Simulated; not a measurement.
# The F-CC-F chair bilayer (AA) between two gates, part 2 of 3

How do the bands of the F-CC-F chair bilayer (AA) follow a displacement field between two gates?

Plane-wave DFT, PBE-D3(BJ), built-in PAW (the session's first sound run).

So far, gap on the k-mesh (eV): step 2 (relaxing the slab) 3.09.

### Step 3. Gated layer, displacement field 0, start network

The slab is cut off from its images along the normal. Two sheets of opposite charge stand for the gates, so the stack stays neutral in a displacement field; barriers ahead of the sheets keep electrons from leaking to them. The uncharged case sets the zero.

The cell differs from the one that the last finished run ended in (c 49.033 → 48.174 Å).

Contents of input.yaml:

```yaml
crystal:
  lattice:
    - [2.5978510607, 0.0, 0.0]
    - [-1.2989255304, 2.2498050139, 0.0]
    - [0.0, 0.0, 48.1736008508]
  atoms:
    - { symbol: F, position: [0.6666666667, 0.3333333333, 0.4047860167] }
    - { symbol: C, position: [0.6666666667, 0.3333333333, 0.4332547376] }
    - { symbol: C, position: [0.3333333333, 0.6666666667, 0.4434710898] }
    - { symbol: F, position: [0.3333333333, 0.6666666667, 0.4719334672] }
    - { symbol: F, position: [0.6666666667, 0.3333333333, 0.5280665328] }
    - { symbol: C, position: [0.6666666667, 0.3333333333, 0.5565289102] }
    - { symbol: C, position: [0.3333333333, 0.6666666667, 0.5667452624] }
    - { symbol: F, position: [0.3333333333, 0.6666666667, 0.5952139833] }
  periodic: [true, true, false]
  symmetry: { detect: true }
kpoints:
  mp_grid: { grid: [36, 36, 1] }
  band_path:
    path: [[0, 0, 0], [0.5, 0, 0], [0.33333333, 0.33333333, 0], [0, 0, 0]]
    npoints: 16
hamiltonian:
  xc: pbe
  dispersion: d3bj
scf:
  occupations: { method: fermi_dirac, width: 0.02585 }
  convergence: { dr2_threshold: 1.0e-10 }
output:
  forces: true
  eigenvalues: true
  dos: { projected: true, e_range: [-3, 3], de: 0.01 }
  write_potential: true
  write_density: true
  volumetric_format: npy
  elf: true
external_charges:
  - { charge: 0, barrier: 10, axis: 3, height: 32.174, sigma: 0.25 }
  - { charge: 0, barrier: 10, axis: 3, height: 16.0, sigma: 0.25 }
```

Run with:

```console
$ dft run input.yaml --threads 4 --pin off --max-ram 8192MiB --backend cpu --events-out ev --progress --plain --runs-dir out
```

Numbers of over 12 decimals in the logs are rounded to 6 here.

Log:

```text
[...]
Crystal: 8 atoms, lattice volume = 281.558 Å³
Basis set: ecut = 420 eV, 5651 PW (Γ), exchange–correlation on 36×36×648 points (8 copies of the dense FFT grid, shifted against one another)
Bands: 30, of which v1, the nominal top of the filled ones, is band 22 counted from 1 (21 counted from 0)
Symmetry: 6 space group operations
k-points: 127 of 1296 (time reversal used)
[...]
SCF iter   1: F=—  HF=-4233.270715 eV  |F-HF|=—  |Δ(HF+E_count)|=         —  Δρ=4.53e-3  dr2=2.33e-2  ethr=1.77e-3  ⟨swp⟩=13.5  Hψ=33048  notcnv=0  defer=61
[...]
SCF iter  10: F=-4233.268601 eV  HF=-4233.268601 eV  |F-HF|=7.19e-11  |Δ(HF+E_count)|=  9.60e-10  Δρ=1.21e-7  dr2=1.66e-11  ethr=1.00e-12  ⟨swp⟩=21.4  Hψ=39360  notcnv=0
SCF 1 converged in 10 iterations: F = -4233.268601 eV  dr2 = 1.66e-11
[...]
NSCF: frozen V_eff on 49 k-points
[...]
SCF converged after 10 iterations
Free energy (F): -4233.268601 eV
[...]
Internal energy: -4233.268601 eV  (E = F + TS)
E sigma→0 (E₀):  -4233.268601 eV
Fermi energy:    -6.124495 eV
[...]
--- Forces (eV/Å), atoms and charges each counted from 1 ---
  atom   1  F     -0.00000000     0.00000000     0.00010470
  atom   2  C     -0.00000000    -0.00000000    -0.00005586
  atom   3  C      0.00000000     0.00000000     0.00005149
  atom   4  F     -0.00000000    -0.00000000    -0.00004675
  atom   5  F      0.00000000     0.00000000     0.00004681
  atom   6  C     -0.00000000    -0.00000000    -0.00005242
  atom   7  C      0.00000000     0.00000000     0.00005442
  atom   8  F     -0.00000000     0.00000000    -0.00010366
  external charge   1     0.00000000     0.00000000     0.00007675
  external charge   2     0.00000000     0.00000000    -0.00007687
  max |Σ_I F_I| component, the external charges' with the atoms': 1.39e-6 eV/Å
--- Band table (eV; the first three rows and the last of 127) ---
  k-point 0: bands = [... 18 lower, -7.6983, -7.6983, -7.6925, -7.6925, -4.6017, -4.3301, -0.2930, -0.2930, ... 4 higher]
  k-point 1: bands = [... 18 lower, -7.7562, -7.7499, -7.7185, -7.7123, -4.5544, -4.2822, -0.2833, -0.2807, ... 4 higher]
  k-point 2: bands = [... 18 lower, -7.9189, -7.9120, -7.7764, -7.7693, -4.4232, -4.1498, -0.2612, -0.2547, ... 4 higher]
  k-point 126: bands = [... 18 lower, -11.3285, -11.3285, -10.7329, -10.6634, 1.2294, 1.2294, 1.2865, 1.2865, ... 4 higher]
```

Elapsed: 30 s, on 4 threads of Intel Xeon Platinum 8488C (Sapphire Rapids), shared host; peak memory 1.2 GiB; 2 min of CPU time.

This step gave:

```
gap on the k-mesh                                                                   : 3.091 eV
gap along the path                                                                  : 3.091 eV
smallest direct gap along the path                                                  : 3.091 eV
gap, the smaller of path and mesh                                                   : 3.091 eV
potential beyond the upper barrier and gate, less the barrier, from the Fermi level : 6.124 eV
```

Running mean over a fixed 2.5 Å (it still follows the layers) of the planar mean; beyond a gate it holds the 10 eV model barrier. The electron's electrostatic potential energy less the Fermi level by z:

z (Å), electron's electrostatic potential energy less the Fermi level (eV) and a bar from the least value:
```
        4       16.1 ##############################
        5       16.1 ##############################
        6       16.1 ##############################
        7       16.1 ##############################
        8       16.1 ##############################
        9       16.1 ##############################
       10       16.1 ##############################
       11       16.1 ##############################
       12       16.1 ##############################
       13       16.1 ##############################
       14       16.1 ##############################
       15       15.0 #############################
       16       11.1 ########################
       17        7.2 ####################
       18        5.0 #################
       19        0.8 #############
       20       -7.4 ###
       21      -10.4 
       22       -9.5 #
       23       -0.4 ###########
       24        2.6 ###############
       25        0.5 ############
       26       -8.0 ###
       27      -10.3 
       28       -9.0 ##
       29        0.0 ############
       30        4.3 #################
       31        6.7 ###################
       32       10.4 ########################
       33       14.4 ############################
       34       16.1 ##############################
       35       16.1 ##############################
       36       16.1 ##############################
       37       16.1 ##############################
       38       16.1 ##############################
       39       16.1 ##############################
       40       16.1 ##############################
       41       16.1 ##############################
       42       16.1 ##############################
       43       16.1 ##############################
       44       16.1 ##############################
```

The density of states by energy, zero at the Fermi level of the run, which the smearing sets inside the gap; read off at these points:

| energy (eV) | density of states (states/eV a cell) |
| --- | --- |
| -3.000 | 4.55 |
| -2.750 | 2.11 |
| -2.500 | 1.58 |
| -2.250 | 1.23 |
| -2.000 | 1.01 |
| -1.750 | 0.843 |
| -1.620 | 0.884 |
| -1.500 | 0 |
| -1.250 | 0 |
| -1.000 | 0 |
| -0.750 | 0 |
| -0.500 | 0 |
| -0.250 | 0 |
| 0.000 | 0 |
| 0.250 | 0 |
| 0.500 | 0 |
| 0.750 | 0 |
| 1.000 | 0 |
| 1.250 | 0 |
| 1.500 | 0 |
| 1.750 | 0.140 |
| 2.000 | 0.306 |
| 2.250 | 0.373 |
| 2.500 | 0.447 |
| 2.750 | 0.539 |
| 3.000 | 0.660 |

Projected DOS per atom over height of the atomic layer and energy from the Fermi level. Layers: F C C F F C C F from below.

Ten even steps from '_' (0.000 states/eV) to '@' (0.453 states/eV), each cell a mean:
```
..::::....::::..
__....____....__
__....____....__
__....____....__
________________
________________
________________
________________
________________
________________
________________
________________
________________
________________
________________
________________
________________
::::::::::::::::
::::::::::::::::
----------------
++----++++----++
@@++++@@@@++++@@
```
Columns: height of the atomic layer (Å) from 19.5 to 28.7 (not evenly spaced); rows upwards: energy from the Fermi level (eV) from -2.98 to 2.97.

The electronic bands at the labelled points (eV, zero at the Fermi level of the run, which the smearing sets inside the gap):

| point | band 19 | band 20 | band 21 | band 22 | band 23 | band 24 | band 25 | band 26 |
| --- | --- | --- | --- | --- | --- | --- | --- | --- |
| Γ | -1.57 | -1.57 | -1.57 | -1.57 | 1.52 | 1.79 | 5.83 | 5.83 |
| halfway | -4.06 | -4.02 | -2.48 | -2.46 | 3.20 | 3.35 | 6.20 | 6.37 |
| M | -5.16 | -5.13 | -3.01 | -2.99 | 3.87 | 3.90 | 7.19 | 7.20 |
| halfway | -5.31 | -5.25 | -3.78 | -3.75 | 5.80 | 5.84 | 7.51 | 7.68 |
| K | -5.20 | -5.20 | -4.61 | -4.54 | 7.35 | 7.35 | 7.41 | 7.41 |
| halfway | -4.08 | -4.06 | -3.11 | -3.08 | 4.02 | 4.19 | 7.24 | 7.31 |
| Γ | -1.57 | -1.57 | -1.57 | -1.57 | 1.52 | 1.79 | 5.83 | 5.83 |

Valence density in the ca plane at fractional y = 0.333, with atoms of F and C within 0.2 Å of it. It is the smooth field of the valence electrons, not physical close to the nuclei.

Ten steps, logarithmic in the rise over the least value, from '0' (0 e/Å³) to '9' (12 e/Å³), each cell a mean:
```
00000000000000000024654455321210002466445532
00000000000000000037986555311100003698655531
00000000000000000138986555310000003799655541
00000000000000000036875555311110002687555532
00000000000000000014543454322221001355344432
00000000000000000001222244323431000122123432
00000000000000000001111234333431000011123433
00000000000000000002222344323321000122224432
```
Columns run along c (16.0 Å, from fractional 0.25 to 0.59 of the cell), rows up along a (2.6 Å). Atoms in or near the plane, at fractional coordinates: F at (0.40, 0.67), C at (0.43, 0.67), F at (0.53, 0.67), C at (0.56, 0.67).

Electrostatic potential energy in the ca plane at fractional y = 0.333, with atoms of F and C within 0.2 Å of it. With pseudopotentials it is smooth inside the atoms' cores, unlike the true potential.

Ten even steps from '0' (-56 eV) to '9' (10 eV), each cell a mean:
```
99999999999888888886456435677888888745653467
99999999999888888873113102677888887411410157
99999999999888888872002001577888887200200057
99999999999888888884124203677888888422420267
99999999999888888887666545677888888766754567
99999999999888888888877766677778888887776667
99999999999888888888887766677778888888776667
99999999999888888888877766677788888887776667
```
Columns run along c (16.0 Å, from fractional 0.25 to 0.59 of the cell; values clipped at the 3rd and 97th percentile), rows up along a (2.6 Å). Atoms in or near the plane, at fractional coordinates: F at (0.40, 0.67), C at (0.43, 0.67), F at (0.53, 0.67), C at (0.56, 0.67).

ELF in the ca plane at fractional y = 0.333, with atoms of F and C within 0.2 Å of it. It is the smooth field of the valence electrons, not physical close to the nuclei.

Values, 5 rows by 16 columns, each cell a mean:
```
0.00 0.00 0.00 0.00 0.00 0.01 0.34 0.77 0.52 0.53 0.13 0.07 0.39 0.74 0.54 0.44
0.00 0.00 0.00 0.00 0.00 0.01 0.40 0.66 0.43 0.33 0.02 0.01 0.46 0.65 0.36 0.31
0.00 0.00 0.00 0.00 0.00 0.00 0.33 0.76 0.52 0.54 0.17 0.09 0.38 0.73 0.55 0.45
0.00 0.00 0.00 0.00 0.00 0.00 0.07 0.24 0.31 0.50 0.52 0.31 0.08 0.22 0.39 0.44
0.00 0.00 0.00 0.00 0.00 0.00 0.07 0.26 0.32 0.51 0.52 0.31 0.09 0.24 0.40 0.44
```
Columns run along c (16.0 Å, from fractional 0.25 to 0.59 of the cell), rows up along a (2.6 Å). Atoms in or near the plane, at fractional coordinates: F at (0.40, 0.67), C at (0.43, 0.67), F at (0.53, 0.67), C at (0.56, 0.67).

The gap, the smaller of path and mesh, is 3.091 eV.

### Step 4. Gated layer, displacement field 0.905 V/nm

input.yaml: that of step 3 with these lines changed.

```diff
@@ -30,3 +30,2 @@
   eigenvalues: true
-  dos: { projected: true, e_range: [-3, 3], de: 0.01 }
   write_potential: true
@@ -34,5 +33,6 @@
   volumetric_format: npy
-  elf: true
 external_charges:
   - { charge: 0, barrier: 10, axis: 3, height: 32.174, sigma: 0.25 }
+  - { charge: -0.002922, axis: 3, height: 33.674, sigma: 0.5 }
   - { charge: 0, barrier: 10, axis: 3, height: 16.0, sigma: 0.25 }
+  - { charge: 0.002922, axis: 3, height: 14.5, sigma: 0.5 }
```

Log:

```text
[...]
Crystal: 8 atoms, lattice volume = 281.558 Å³
Basis set: ecut = 420 eV, 5651 PW (Γ), exchange–correlation on 36×36×648 points (8 copies of the dense FFT grid, shifted against one another)
Bands: 30, of which v1, the nominal top of the filled ones, is band 22 counted from 1 (21 counted from 0)
Symmetry: 6 space group operations
k-points: 127 of 1296 (time reversal used)
[...]
SCF iter   1: F=—  HF=-4234.720797 eV  |F-HF|=—  |Δ(HF+E_count)|=         —  Δρ=6.38e-2  dr2=5.19e0  ethr=3.10e-3  ⟨swp⟩=12.6  Hψ=30522  notcnv=0
[...]
SCF iter  12: F=-4233.267052 eV  HF=-4233.267052 eV  |F-HF|=1.63e-10  |Δ(HF+E_count)|=  6.59e-10  Δρ=1.85e-7  dr2=5.07e-11  ethr=1.00e-12  ⟨swp⟩=26.3  Hψ=40574  notcnv=0
SCF 1 converged in 12 iterations: F = -4233.267052 eV  dr2 = 5.07e-11
[...]
SCF converged after 12 iterations
Free energy (F): -4233.267052 eV
[...]
Internal energy: -4233.267052 eV  (E = F + TS)
E sigma→0 (E₀):  -4233.267052 eV
Fermi energy:    -6.097907 eV
[...]
--- Forces (eV/Å), atoms and charges each counted from 1 ---
  atom   1  F      0.00000000     0.00000000    -0.02960819
  atom   2  C     -0.00000000    -0.00000000     0.02957188
  atom   3  C      0.00000000     0.00000000     0.02930996
  atom   4  F     -0.00000000    -0.00000000    -0.02922383
  atom   5  F      0.00000000     0.00000000    -0.02950116
  atom   6  C     -0.00000000    -0.00000000     0.02937070
  atom   7  C      0.00000000     0.00000000     0.02952864
  atom   8  F      0.00000000     0.00000000    -0.02944356
  external charge   1     0.00000000     0.00000000     0.00007269
  external charge   2     0.00000000     0.00000000    -0.00013241
  external charge   3     0.00000000     0.00000000    -0.00008121
  external charge   4     0.00000000     0.00000000     0.00013193
  max |Σ_I F_I| component, the external charges' with the atoms': 4.56e-6 eV/Å
--- Band table (eV; the first three rows and the last of 127) ---
  k-point 0: bands = [... 18 lower, -7.8086, -7.8086, -7.5823, -7.5823, -4.6436, -4.2887, -0.4041, -0.4041, ... 4 higher]
  k-point 1: bands = [... 18 lower, -7.8662, -7.8286, -7.6399, -7.6023, -4.5962, -4.2408, -0.3955, -0.3509, ... 4 higher]
  k-point 2: bands = [... 18 lower, -8.0286, -7.8860, -7.8023, -7.6597, -4.4649, -4.1086, -0.3724, -0.1946, ... 4 higher]
  k-point 126: bands = [... 18 lower, -11.2710, -11.2228, -10.8162, -10.5796, 1.1288, 1.1536, 1.3614, 1.3874, ... 4 higher]
```

Elapsed: 31 s, on 4 threads; peak memory 1.1 GiB.

Numbers from this step:

- gap on the k-mesh: 2.939 eV
- gap along the path: 2.939 eV
- smallest direct gap along the path: 2.939 eV
- gap, the smaller of path and mesh: 2.939 eV
- potential beyond the upper barrier and gate, less the barrier, from the Fermi level: 6.653 eV

The electronic bands at the labelled points (eV, zero at the Fermi level of the run, which the smearing sets inside the gap):

| point | band 19 | band 20 | band 21 | band 22 | band 23 | band 24 | band 25 | band 26 |
| --- | --- | --- | --- | --- | --- | --- | --- | --- |
| Γ | -1.71 | -1.71 | -1.48 | -1.48 | 1.45 | 1.81 | 5.69 | 5.69 |
| halfway | -4.18 | -3.95 | -2.61 | -2.39 | 3.11 | 3.38 | 6.11 | 6.40 |
| M | -5.29 | -5.06 | -3.14 | -2.91 | 3.74 | 3.97 | 7.07 | 7.21 |
| halfway | -5.39 | -5.19 | -3.90 | -3.67 | 5.68 | 5.91 | 7.43 | 7.71 |
| K | -5.17 | -5.12 | -4.72 | -4.48 | 7.23 | 7.25 | 7.46 | 7.49 |
| halfway | -4.21 | -3.98 | -3.23 | -3.00 | 3.94 | 4.22 | 7.13 | 7.37 |
| Γ | -1.71 | -1.71 | -1.48 | -1.48 | 1.45 | 1.81 | 5.69 | 5.69 |

The gap, the smaller of path and mesh, is 2.939 eV.

### Step 5. Gated layer, displacement field 1.81 V/nm

input.yaml: that of step 4 with these lines changed.

```diff
@@ -35,4 +35,4 @@
   - { charge: 0, barrier: 10, axis: 3, height: 32.174, sigma: 0.25 }
-  - { charge: -0.002922, axis: 3, height: 33.674, sigma: 0.5 }
+  - { charge: -0.005845, axis: 3, height: 33.674, sigma: 0.5 }
   - { charge: 0, barrier: 10, axis: 3, height: 16.0, sigma: 0.25 }
-  - { charge: 0.002922, axis: 3, height: 14.5, sigma: 0.5 }
+  - { charge: 0.005845, axis: 3, height: 14.5, sigma: 0.5 }
```

Log:

```text
[...]
Crystal: 8 atoms, lattice volume = 281.558 Å³
Basis set: ecut = 420 eV, 5651 PW (Γ), exchange–correlation on 36×36×648 points (8 copies of the dense FFT grid, shifted against one another)
Bands: 30, of which v1, the nominal top of the filled ones, is band 22 counted from 1 (21 counted from 0)
Symmetry: 6 space group operations
k-points: 127 of 1296 (time reversal used)
[...]
--- Band table (eV; the first three rows and the last of 127) ---
  k-point 0: bands = [... 18 lower, -7.9217, -7.9217, -7.4692, -7.4692, -4.7327, -4.2010, -0.5175, -0.5175, ... 4 higher]
  k-point 1: bands = [... 18 lower, -7.9794, -7.9417, -7.5268, -7.4892, -4.6853, -4.1532, -0.5093, -0.4643, ... 4 higher]
  k-point 2: bands = [... 18 lower, -8.1417, -7.9991, -7.6891, -7.5465, -4.5539, -4.0211, -0.4877, -0.3080, ... 4 higher]
  k-point 126: bands = [... 18 lower, -11.1836, -11.0901, -10.9260, -10.4682, 1.0044, 1.0546, 1.4596, 1.5110, ... 4 higher]
[key lines of the parts left out:]
SCF converged after 12 iterations
Free energy (F): -4233.262403 eV
Fermi energy:    -6.085885 eV
```

Run time: 32 s. Hardware: 4 threads; peak memory 1.1 GiB.

The gap, the smaller of path and mesh, is 2.736 eV.

### Step 6. Gated layer, displacement field 2.71 V/nm

input.yaml: that of step 5 with these lines changed.

```diff
@@ -35,4 +35,4 @@
   - { charge: 0, barrier: 10, axis: 3, height: 32.174, sigma: 0.25 }
-  - { charge: -0.005845, axis: 3, height: 33.674, sigma: 0.5 }
+  - { charge: -0.008767, axis: 3, height: 33.674, sigma: 0.5 }
   - { charge: 0, barrier: 10, axis: 3, height: 16.0, sigma: 0.25 }
-  - { charge: 0.005845, axis: 3, height: 14.5, sigma: 0.5 }
+  - { charge: 0.008767, axis: 3, height: 14.5, sigma: 0.5 }
```

Log:

```text
[...]
Crystal: 8 atoms, lattice volume = 281.558 Å³
Basis set: ecut = 420 eV, 5651 PW (Γ), exchange–correlation on 36×36×648 points (8 copies of the dense FFT grid, shifted against one another)
Bands: 30, of which v1, the nominal top of the filled ones, is band 22 counted from 1 (21 counted from 0)
Symmetry: 6 space group operations
k-points: 127 of 1296 (time reversal used)
[...]
--- Band table (eV; the first three rows and the last of 127) ---
  k-point 0: bands = [... 18 lower, -8.0348, -8.0348, -7.3561, -7.3561, -4.8368, -4.0993, -0.6310, -0.6310, ... 4 higher]
  k-point 1: bands = [... 18 lower, -8.0925, -8.0549, -7.4137, -7.3761, -4.7893, -4.0515, -0.6237, -0.5778, ... 4 higher]
  k-point 2: bands = [... 18 lower, -8.2548, -8.1122, -7.5760, -7.4335, -4.6580, -3.9195, -0.6046, -0.4215, ... 4 higher]
  k-point 126: bands = [... 18 lower, -11.0943, -11.0370, -10.9556, -10.3548, 0.8786, 0.9542, 1.5586, 1.6355, ... 4 higher]
[key lines of the parts left out:]
SCF converged after 13 iterations
Free energy (F): -4233.254657 eV
Fermi energy:    -6.081382 eV
```

Run time: 33 s. Hardware: 4 threads; peak memory 1.1 GiB.

The electronic bands at the labelled points (eV, zero at the Fermi level of the run, which the smearing sets inside the gap):

| point | band 19 | band 20 | band 21 | band 22 | band 23 | band 24 | band 25 | band 26 |
| --- | --- | --- | --- | --- | --- | --- | --- | --- |
| Γ | -1.95 | -1.95 | -1.27 | -1.27 | 1.24 | 1.98 | 5.45 | 5.45 |
| halfway | -4.42 | -3.74 | -2.85 | -2.18 | 2.88 | 3.58 | 5.87 | 6.59 |
| M | -5.35 | -4.85 | -3.38 | -2.70 | 3.50 | 4.18 | 6.82 | 7.02 |
| halfway | -5.18 | -4.98 | -4.14 | -3.46 | 5.44 | 6.11 | 7.20 | 7.63 |
| K | -5.01 | -4.96 | -4.87 | -4.27 | 6.96 | 7.04 | 7.64 | 7.72 |
| halfway | -4.45 | -3.77 | -3.47 | -2.79 | 3.71 | 4.41 | 6.88 | 7.57 |
| Γ | -1.95 | -1.95 | -1.27 | -1.27 | 1.24 | 1.98 | 5.45 | 5.45 |

The gap, the smaller of path and mesh, is 2.519 eV.

(Continued in part 3 of 3.)

[Logs are printed without paths, hosts, clocks, repeated set-up lines and the standing remarks that a program may print on its own settings, such as how far it seeks lower states.]

[Hosts, paths, dates, database ids (printed as entryN), source tags and the programs' standing remarks are cut or masked in the printed files.]

[Maps of the electrostatic potential energy from the program leave out the sawtooth potential of an applied field or a dipole correction, so their vacuum need not be flat; planar profiles and work functions include it.]
